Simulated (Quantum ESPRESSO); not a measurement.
# CH on Zr(0001), hcp start, 2x2 cell: work function, bands and core levels, part 5 of 6

What would XPS and UPS show for CH on Zr(0001), hcp start, 2x2 cell?

Quantum ESPRESSO 7.5; DFT, PBE, plane waves, ultrasoft GBRV pseudopotentials, scalar-relativistic.

So far, work function, upper face (eV): step 5 (planar potential and vacuum level) 3.79.

## 7. Bands by layer

The bands are solved at chosen points on the fixed potential, and their plane-wave coefficients give each state's weight in the small cell's zone.

bands.in reads:

```
&control
  calculation = 'bands'
  prefix = 'pes'
  outdir = './tmp'
  pseudo_dir = './pp'
  verbosity = 'high'
  tefield = .true.
  dipfield = .true.
/
&system
  ibrav = 0
  nat = 18
  ntyp = 3
  ecutwfc = 40.0
  ecutrho = 200.0
  occupations = 'smearing'
  nbnd = 124
  smearing = 'fd'
  degauss = 0.00367
  edir = 3
  emaxpos = 0.98
  eopreg = 0.04
  eamp = 0.0
/
&electrons
  conv_thr = 1.1e-07
  mixing_beta = 0.3
  electron_maxstep = 120
  mixing_mode = 'local-TF'
  diago_full_acc = .true.
/
ATOMIC_SPECIES
H 1.0080 h_pbe_v1.4.uspp.F.UPF
C 12.0110 c_pbe_v1.2.uspp.F.UPF
Zr 91.2240 zr_pbe_v1.uspp.F.UPF
CELL_PARAMETERS angstrom
 6.460000090 0.000000000 0.000000000
 3.230000050 5.594521580 0.000000000
 0.000000000 0.000000000 25.005000140
ATOMIC_POSITIONS crystal
H 0.334297010 0.333333010 0.700515710
C 0.334544370 0.333330890 0.656116050
Zr -0.000024790 0.000000210 0.609394200
Zr 0.499833790 0.000344760 0.609914290
Zr 0.000482660 0.499762070 0.609929910
Zr 0.499901370 0.499895870 0.609897960
Zr 0.833487060 0.333046470 0.507039090
Zr 0.333322930 0.333333230 0.506804360
Zr 0.833479450 0.833469200 0.507039340
Zr 0.333041640 0.833484350 0.507038920
Zr 0.000000000 0.000000000 0.403319340
Zr 0.500000000 0.000000000 0.403319340
Zr 0.000000000 0.500000000 0.403319340
Zr 0.500000000 0.500000000 0.403319340
Zr 0.833333330 0.333333330 0.299940010
Zr 0.333333330 0.333333330 0.299940010
Zr 0.833333330 0.833333330 0.299940010
Zr 0.333333330 0.833333330 0.299940010
K_POINTS crystal
37
 0.33333333 -0.33333333 0.00000000 1
 0.25000000 -0.37500000 0.00000000 1
 0.16666667 -0.41666667 0.00000000 1
 0.08333333 -0.45833333 0.00000000 1
 0.00000000 0.50000000 0.00000000 1
 -0.08333333 0.45833333 0.00000000 1
 ! [... 29 more points ...]
 0.25000000 0.50000000 0.00000000 1
 0.29166667 -0.41666667 0.00000000 1
```

Launch:

```bash
> OMP_NUM_THREADS=1 mpirun -n 4 pw.x -nk 4 -in bands.in > bands.out
```

What it wrote:

```text
[banner, memory and clock lines left out]
Program PWSCF v.7.5 starts

          URL

     Presently no symmetry can be used with electric field

     Atomic positions and unit cell read from directory:
     ./tmp/pes.save/

     G-vector sticks info

     bravais-lattice index     =            0
     lattice parameter (alat)  =      12.2076  a.u.
     unit-cell volume          =    6098.4426 (a.u.)^3
     number of atoms/cell      =           18
     number of atomic types    =            3
     number of electrons       =       197.00
     number of Kohn-Sham states=          124
     kinetic-energy cutoff     =      40.0000  Ry
     charge density cutoff     =     200.0000  Ry
     Exchange-correlation= SLA  PW   PBE  PBE
                           (   1   4   3   4   0   0   0)

     celldm(1)=  12.207631  celldm(2)=   0.000000  celldm(3)=   0.000000
     celldm(4)=   0.000000  celldm(5)=   0.000000  celldm(6)=   0.000000

     crystal axes: (cart. coord. in units of alat)
               a(1) = (   1.000000   0.000000   0.000000 )
               a(2) = (   0.500000   0.866025   0.000000 )
               a(3) = (   0.000000   0.000000   3.870743 )

     reciprocal axes: (cart. coord. in units 2 pi/alat)
               b(1) = (  1.000000 -0.577351  0.000000 )
               b(2) = (  0.000000  1.154701  0.000000 )
               b(3) = (  0.000000  0.000000  0.258348 )

     PseudoPot. # 1 for H  read from file:
     ./pp/h_pbe_v1.4.uspp.F.UPF
     Pseudo is Ultrasoft, Zval =  1.0
     Generated by new atomic code, or converted to UPF format
     Using radial grid of  615 points,  2 beta functions with:
                l(1) =   0
                l(2) =   0
     Q(r) pseudized with  8 coefficients,  rinner =    0.700

     PseudoPot. # 2 for C  read from file:
     ./pp/c_pbe_v1.2.uspp.F.UPF
     Pseudo is Ultrasoft + core correction, Zval =  4.0
     Generated by new atomic code, or converted to UPF format
     Using radial grid of  721 points,  4 beta functions with:
                l(1) =   0
                l(2) =   0
                l(3) =   1
                l(4) =   1
     Q(r) pseudized with  8 coefficients,  rinner =    1.100   1.100   1.100

     PseudoPot. # 3 for Zr read from file:
     ./pp/zr_pbe_v1.uspp.F.UPF
     Pseudo is Ultrasoft + core correction, Zval = 12.0
     Generated by new atomic code, or converted to UPF format
     Using radial grid of  887 points,  6 beta functions with:
                l(1) =   0
                l(2) =   0
                l(3) =   1
                l(4) =   1
                l(5) =   2
                l(6) =   2
     Q(r) pseudized with  6 coefficients,  rinner =    1.200   1.200   1.200
                                                       1.200   1.200

     atomic species   valence    mass     pseudopotential
     H                 1.00     1.00800     H ( 1.00)
     C                 4.00    12.01100     C ( 1.00)
     Zr               12.00    91.22400     Zr( 1.00)

     No symmetry found

                                    s                        frac. trans.

      isym =  1     identity

 cryst.   s( 1) = (     1          0          0      )
                  (     0          1          0      )
                  (     0          0          1      )

 cart.    s( 1) = (  1.0000000  0.0000000  0.0000000 )
                  (  0.0000000  1.0000000  0.0000000 )
                  (  0.0000000  0.0000000  1.0000000 )

   Cartesian axes

     site n.     atom                  positions (alat units)
         1        H      tau(   1) = (   0.5009635   0.2886747   2.7115163  )
         2        C      tau(   2) = (   0.5012098   0.2886729   2.5396566  )
         3        Zr     tau(   3) = (  -0.0000247   0.0000002   2.3588083  )
         4        Zr     tau(   4) = (   0.5000062   0.0002986   2.3608215  )
         5        Zr     tau(   5) = (   0.2503637   0.4328064   2.3608819  )
         6        Zr     tau(   6) = (   0.7498493   0.4329223   2.3607583  )
         7        Zr     tau(   7) = (   1.0000103   0.2884266   1.9626180  )
         8        Zr     tau(   8) = (   0.4999895   0.2886749   1.9617094  )
         9        Zr     tau(   9) = (   1.2502141   0.7218052   1.9626190  )
        10        Zr     tau(  10) = (   0.7497838   0.7218183   1.9626174  )
        11        Zr     tau(  11) = (   0.0000000   0.0000000   1.5611455  )
        12        Zr     tau(  12) = (   0.5000000   0.0000000   1.5611455  )
        13        Zr     tau(  13) = (   0.2500000   0.4330125   1.5611455  )
        14        Zr     tau(  14) = (   0.7500000   0.4330125   1.5611455  )
        15        Zr     tau(  15) = (   1.0000000   0.2886750   1.1609907  )
        16        Zr     tau(  16) = (   0.5000000   0.2886750   1.1609907  )
        17        Zr     tau(  17) = (   1.2500000   0.7216875   1.1609907  )
        18        Zr     tau(  18) = (   0.7500000   0.7216875   1.1609907  )

   Crystallographic axes

     site n.     atom                  positions (cryst. coord.)
         1        H      tau(   1) = (  0.3342970  0.3333330  0.7005157  )
         2        C      tau(   2) = (  0.3345444  0.3333309  0.6561160  )
[...]
11        Zr     tau(  11) = (  0.0000000  0.0000000  0.4033193  )
        12        Zr     tau(  12) = (  0.5000000  0.0000000  0.4033193  )
        13        Zr     tau(  13) = (  0.0000000  0.5000000  0.4033193  )
        14        Zr     tau(  14) = (  0.5000000  0.5000000  0.4033193  )
        15        Zr     tau(  15) = (  0.8333333  0.3333333  0.2999400  )
        16        Zr     tau(  16) = (  0.3333333  0.3333333  0.2999400  )
        17        Zr     tau(  17) = (  0.8333333  0.8333333  0.2999400  )
        18        Zr     tau(  18) = (  0.3333333  0.8333333  0.2999400  )

     number of k points=    37  Fermi-Dirac smearing, width (Ry)=  0.0037
                       cart. coord. in units 2pi/alat
        k(    1) = (   0.3333333  -0.5773505   0.0000000), wk =   0.0540541
        k(    2) = (   0.2500000  -0.5773505   0.0000000), wk =   0.0540541
        k(    3) = (   0.1666667  -0.5773505   0.0000000), wk =   0.0540541
        k(    4) = (   0.0833333  -0.5773505   0.0000000), wk =   0.0540541
        k(    5) = (   0.0000000   0.5773505   0.0000000), wk =   0.0540541
        k(    6) = (  -0.0833333   0.5773505   0.0000000), wk =   0.0540541
        k(    7) = (  -0.1666667   0.5773505   0.0000000), wk =   0.0540541
        k(    8) = (  -0.2500000   0.5773505   0.0000000), wk =   0.0540541
        k(    9) = (  -0.3333333   0.5773505   0.0000000), wk =   0.0540541
        k(   10) = (  -0.4166667   0.5773505   0.0000000), wk =   0.0540541
[...]
Dynamical RAM for     wfc (w. buffer):      49.29 MB

     Dynamical RAM for           str. fact:      13.35 MB

     Dynamical RAM for           local pot:       0.00 MB

     Dynamical RAM for          nlocal pot:     118.47 MB

     Dynamical RAM for                qrad:       3.41 MB

     Dynamical RAM for          rho,v,vnew:      31.15 MB

     Dynamical RAM for           G-vectors:      18.28 MB

     Dynamical RAM for          h,s,v(r/c):       2.82 MB

     Dynamical RAM for          <psi|beta>:       0.56 MB

     Dynamical RAM for                 psi:      98.59 MB

     Dynamical RAM for                hpsi:      98.59 MB

     Dynamical RAM for                spsi:      98.59 MB

     Dynamical RAM for      wfcinit/wfcrot:      98.94 MB

     Dynamical RAM for           addusdens:     228.03 MB

     Check: negative core charge=   -0.000001

     The potential is recalculated from file :
     ./tmp/pes.save/charge-density

     negative rho (up, down):  9.680E-01 0.000E+00

     Adding external electric field

     Computed dipole along edir(3) :
        Elec. dipole         -0.7611 Ry au,         -1.9346 Debye
        Ion. dipole          -0.7608 Ry au,         -1.9338 Debye
        Dipole                0.1553 Ry au,          0.3947 Debye
        Dipole field          0.0003 Ry au,

        Potential amp.       -0.0290 Ry
        Total length         45.3625 bohr

     Starting wfcs are  213 randomized atomic wfcs

     Band Structure Calculation
     Davidson diagonalization with overlap

     Computing kpt #:     1  of    10 on this pool

     Computing kpt #:     2  of    10 on this pool

     Computing kpt #:     3  of    10 on this pool

     Computing kpt #:     4  of    10 on this pool

     Computing kpt #:     5  of    10 on this pool

     Computing kpt #:     6  of    10 on this pool

     Computing kpt #:     7  of    10 on this pool

     Computing kpt #:     8  of    10 on this pool

     Computing kpt #:     9  of    10 on this pool

     Computing kpt #:    10  of    10 on this pool

     ethr =  5.58E-11,  avg # of iterations = 43.5

     End of band structure calculation

          k = 0.3333-0.5774 0.0000 ( 26028 PWs)   bands (ev):

   -45.3207 -45.2851 -45.2840 -45.2839 -45.2407 -45.0503 -45.0434 -45.0086
   -44.9515 -44.9406 -44.9370 -44.8940 -44.8873 -44.8865 -44.8774 -44.8513
   -23.5779 -23.4896 -23.4876 -23.4864 -23.4725 -23.4461 -23.4310 -23.4039
   -23.3987 -23.3762 -23.3732 -23.3693 -23.3387 -23.3164 -23.2983 -23.2713
   -23.2386 -23.2354 -23.1770 -23.1650 -23.1459 -23.1427 -23.1143 -23.0879
   -23.0873 -23.0861 -23.0678 -23.0193 -23.0157 -23.0148 -23.0110 -22.9589
   -22.9529 -22.9189 -22.9033 -22.8873 -22.8817 -22.8229 -22.8136 -22.7821
   -22.7810 -22.7803 -22.7437 -22.7433 -22.7351 -22.7119 -22.7110 -22.7092
    -6.9906  -1.0814   0.2128   0.3431   0.4171   0.6963   0.9090   1.1309
     1.3783   1.4758   1.9046   1.9434   1.9498   2.2177   2.3241   2.3450
     2.3743   2.3803   2.4337   2.5419   2.6510   2.7477   2.7592   2.8149
     2.8398   2.8672   2.8829   2.8855   2.9215   2.9607   2.9964   3.2222
     3.2601   3.2715   3.3877   3.4103   3.4840   3.7490   3.8407   3.8580
     3.8643   3.9199   3.9328   3.9849   3.9915   4.1280   4.1541   4.2804
     4.4412   4.4921   4.5592   4.8558   5.1180   5.2188   5.2699   5.3800
     5.4004   5.4627   5.5437   5.5812

          k = 0.2500-0.5774 0.0000 ( 26022 PWs)   bands (ev):

   -45.3208 -45.2892 -45.2884 -45.2747 -45.2414 -45.0530 -45.0406 -45.0087
[...]
5.4299   5.4744   5.5151   5.5428

          k = 0.1667-0.5774 0.0000 ( 26032 PWs)   bands (ev):

[...]
5.4322   5.4503   5.5001   5.5743

          k = 0.0833-0.5774 0.0000 ( 26070 PWs)   bands (ev):

[...]
5.3151   5.4696   5.5141   5.6133

          k = 0.0000 0.5774 0.0000 ( 26042 PWs)   bands (ev):

[...]
5.2006   5.4784   5.5276   5.6173

          k =-0.0833 0.5774 0.0000 ( 26070 PWs)   bands (ev):

[...]
5.3151   5.4696   5.5141   5.6133

          k =-0.1667 0.5774 0.0000 ( 26032 PWs)   bands (ev):

[...]
5.4322   5.4503   5.5001   5.5743

          k =-0.2500 0.5774 0.0000 ( 26022 PWs)   bands (ev):

[...]
5.4299   5.4744   5.5151   5.5428

          k =-0.3333 0.5774 0.0000 ( 26028 PWs)   bands (ev):

[...]
5.4004   5.4627   5.5437   5.5812

          k =-0.4167 0.5774 0.0000 ( 26018 PWs)   bands (ev):

[...]
5.3867   5.4328   5.4636   5.5352

          k = 0.5000-0.0000 0.0000 ( 26108 PWs)   bands (ev):

[...]
5.3348   5.3682   5.4412   5.5116

          k = 0.4167-0.0000 0.0000 ( 26076 PWs)   bands (ev):

[...]
5.2602   5.3606   5.4216   5.5036

          k = 0.3333 0.0000 0.0000 ( 26068 PWs)   bands (ev):

[...]
5.2326   5.3051   5.4258   5.5174

          k = 0.2500-0.0000 0.0000 ( 26043 PWs)   bands (ev):

[...]
5.2222   5.2675   5.3934   5.4821

          k = 0.1667-0.0000 0.0000 ( 26045 PWs)   bands (ev):

[...]
5.2619   5.2772   5.3681   5.5244

          k = 0.0833 0.0000 0.0000 ( 26097 PWs)   bands (ev):

[...]
5.3908   5.4226   5.5200   5.5599

          k = 0.0000 0.0000 0.0000 ( 26183 PWs)   bands (ev):

[...]
k = 0.0714-0.0412 0.0000 ( 26099 PWs)   bands (ev):

[...]
k = 0.1429-0.0825 0.0000 ( 26059 PWs)   bands (ev):

[...]
k = 0.2143-0.1237 0.0000 ( 26047 PWs)   bands (ev):

[...]
k = 0.2857-0.1650 0.0000 ( 26017 PWs)   bands (ev):

[...]
k = 0.3571-0.2062 0.0000 ( 26047 PWs)   bands (ev):

[...]
k = 0.4286-0.2474 0.0000 ( 26080 PWs)   bands (ev):

[...]
k = 0.5000-0.2887 0.0000 ( 26042 PWs)   bands (ev):

[...]
k =-0.4286 0.2474 0.0000 ( 26080 PWs)   bands (ev):

[...]
k =-0.3571 0.2062 0.0000 ( 26047 PWs)   bands (ev):

[...]
k =-0.2857 0.1650 0.0000 ( 26017 PWs)   bands (ev):

[...]
k =-0.2143 0.1237 0.0000 ( 26047 PWs)   bands (ev):

[...]
5.2311   5.2582   5.3767   5.4928

          k =-0.1429 0.0825 0.0000 ( 26059 PWs)   bands (ev):

[...]
5.2721   5.3006   5.3579   5.5252

          k =-0.0714 0.0412 0.0000 ( 26099 PWs)   bands (ev):

[...]
5.3922   5.4234   5.5233   5.5589

          k = 0.0417 0.0722 0.0000 ( 26097 PWs)   bands (ev):

[...]
5.3904   5.4225   5.5200   5.5598

          k = 0.0833 0.1443 0.0000 ( 26045 PWs)   bands (ev):

[...]
5.2617   5.2766   5.3679   5.5245

          k = 0.1250 0.2165 0.0000 ( 26043 PWs)   bands (ev):

[...]
5.2223   5.2666   5.3936   5.4821

          k = 0.1667 0.2887 0.0000 ( 26068 PWs)   bands (ev):

[...]
5.2304   5.3058   5.4256   5.5173

          k = 0.2083 0.3608 0.0000 ( 26076 PWs)   bands (ev):

[...]
3.5639   3.6192   3.6296   3.7523   3.7944   3.8413   3.9605   4.0597
     4.0665   4.0981   4.1515   4.2007   4.4399   4.4827   4.4845   4.5050
     4.5376   4.5906   4.7529   4.8230   4.9063   5.0410   5.1671   5.2143
     5.2594   5.3604   5.4216   5.5033

          k = 0.2500 0.4330 0.0000 ( 26108 PWs)   bands (ev):

   -45.3212 -45.3041 -45.2738 -45.2731 -45.2426 -45.0599 -45.0318 -45.0102
   -44.9664 -44.9336 -44.9263 -44.9008 -44.8912 -44.8819 -44.8737 -44.8514
   -23.5841 -23.5399 -23.5179 -23.4934 -23.4926 -23.4627 -23.4377 -23.4347
   -23.4322 -23.4002 -23.3685 -23.3585 -23.3445 -23.3026 -23.3000 -23.2519
   -23.2434 -23.2134 -23.1967 -23.1643 -23.1417 -23.1208 -23.1151 -23.1109
[... further rows ...]
```

It took 12 min on 4 MPI ranks of Arm Neoverse V2, shared host.

A(k,E), total over k along the path and E. Zero: Fermi level.

Ten even steps from '_' (0.0 eV⁻¹) to '@' (10.7 eV⁻¹), each cell a mean:
```
............--====----::::::::--==--::....::------::........
____....::::....--++##**********==::::::======------::..____
__....::::::::::::--++%%@@@@**==----------::::::::::::::..__
====--------------==++==--====++--::::::::......::::----====
======--::..::::------::::::::------::::..__________::----==
::------==----==--::__________..----::..............::----::
==========++==::..________________..::----::::::::--------==
++==--::....::..____________________....::::::::::::::--==++
::::====::........________________..::::..........::----::::
______::::..........__________..........::::::::------..____
________..........................__....::--------::..______
__________......____....::::....__................__________
______________......__________....__..______________________
________________..__..........____..________________________
__________________..__________....__________________________
____________________............____________________________
____________________..........______________________________
____________________________________________________________
____________________________________________________________
____________________________________________________________
____________________________________________________________
____________________________________________________________
```
Columns: k along the path (Å⁻¹) from 0 to 3.07; rows upwards: E (eV) from -7.7 to 1.82.

(Part 5 of 6 ends here.)

[Logs are printed without paths, hosts, clocks, repeated set-up lines and the standing remarks that a program may print on its own settings, such as how far it seeks lower states.]

[Hosts, paths, dates, database ids (printed as entryN), source tags and the programs' standing remarks are cut or masked in the printed files.]

[Maps of the electrostatic potential energy from the unnamed code leave out the sawtooth potential of an applied field or a dipole correction, so their vacuum need not be flat; work functions include it.]
